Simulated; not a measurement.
**Work function of K(111): what the settings cost and change**

The cell holds 11 atoms: 11 K. Cell: a = 7.396 Å, b = 7.396 Å, c = 33.098 Å, α = 90.0°, β = 90.0°, γ = 60.0°. Vacuum lies along c.

| Item | Value |
| --- | --- |
| method | plane-wave DFT, PBE, built-in PAW |
| program | unnamed code |
| settings of one run | metal K, face 111, setting cutoff 200 eV |
| cost | 13 runs, 38 min in all on 2 threads of Arm Neoverse N1, shared host (the runs of this entry) |
| notes | The program’s warnings: cutoff below recommended and xc potential rough in thin density. Against the finest mesh, 10 points along a, the coarser ones are off by +0.32 (1), -0.02 (2) and +0.01 (5) eV. The ladder’s slabs use the tabulated experimental lattice constant (two decimals; a low-temperature value for the alkali metals). |
| work function, cutoff 420 eV | 2.206 eV |
| work function, cutoff 600 eV | 2.206 eV |
| work function, mesh 1x1 | 2.524 eV |
| work function, methfessel_paxton smearing 0.2 eV | 2.166 eV |

The run at the highest cutoff gives 2.21 eV, and the settings tried spread the value from 2.17 to 2.52 eV. Against 600 eV, a cutoff of 200 eV is off by +0.014 eV.

[Hosts, paths, dates, database ids (printed as entryN), source tags and the programs' standing remarks are cut or masked in the printed files.]

[Maps of the electrostatic potential energy from the program leave out the sawtooth potential of an applied field or a dipole correction, so their vacuum need not be flat; planar profiles and work functions include it.]
